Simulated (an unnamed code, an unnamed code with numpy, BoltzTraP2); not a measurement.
Computed results, one entry a study.

```json
{"subject": "CsKH2 (invented, alpha-NaFeO2 type): polar coupling, polarons and model mobilities", "lattice_ang": [[2.0241, 1.1686, 6.8085], [-2.0241, 1.1686, 6.8085], [-0.0, -2.3372, 6.8085]], "atoms": [["K", 0.0, 1.0, 0.0], ["Cs", 0.5, 0.5, 0.5], ["H", 0.2593, 0.2593, 0.2593], ["H", 0.7407, 0.7407, 0.7407]], "method": "DFT LDA, scalar-relativistic, plane waves, PAW", "program": "unnamed code and the unnamed code with numpy post-processing", "settings_of_one_run": "cutoff 420 eV, 9×9×9 k-mesh, fixed occupations", "cost": "3 runs, 3.5 min in all on 2 threads of Arm Neoverse V2, shared host (the runs of this entry)", "notes": "The structure was built from a prototype and need not be the compound’s stable phase. The continuum model cannot tell whether a carrier traps itself on a few atoms, as holes do in many halides and oxides. Two models stand side by side: the polaron model dresses the carrier and counts polar modes alone, while the relaxation-time model keeps the bare mass and adds acoustic and impurity scattering, so their mobilities need not agree. Hellwarth’s formula also reads low where kT is well under the phonon energy, by about 3kT/2ħω. These are closed-form models on parabolic, isotropic bands, good for trends. They leave out intervalley, optical deformation and piezoelectric scattering, so where polar coupling is weak the mobilities can be several times too high, for holes up to ten times. Semilocal functionals usually give gaps that are too small, and light masses that are too light along with them. Spin–orbit coupling is left out, which can shift and split bands of the heavier elements. The structure was built on a prototype and is not known to exist; its stability against other structures was not tested.", "results": {"electron_polaron": "α = 1.54, binding 148 meV, Hellwarth mobility (polar modes) 78.2 cm²/Vs at 300 K", "hole_polaron": "α = 1.88, binding 182 meV, Hellwarth mobility (polar modes) 43.4 cm²/Vs at 300 K", "electron_mobility_model_300_k_1e17_cm_minus3": "235 cm²/Vs", "hole_mobility_model_300_k_1e17_cm_minus3": "151 cm²/Vs", "electron_hydrogenic_level": "86.5 meV, effective-mass donor or acceptor, conductivity mass and static constant", "electron_bohr_radius": "9.67 Å", "froehlich_estimate_of_the_gap_shift": "-320 meV, zero-point, weak-coupling estimate"}}
```

[Launcher and loader lines and one remark on files are left out of these logs.]

[Logs are printed without paths, hosts, clocks, repeated set-up lines and the standing remarks that a program may print on its own settings, such as how far it seeks lower states.]

[Hosts, paths, dates, database ids (printed as entryN), source tags and the programs' standing remarks are cut or masked in the printed files.]
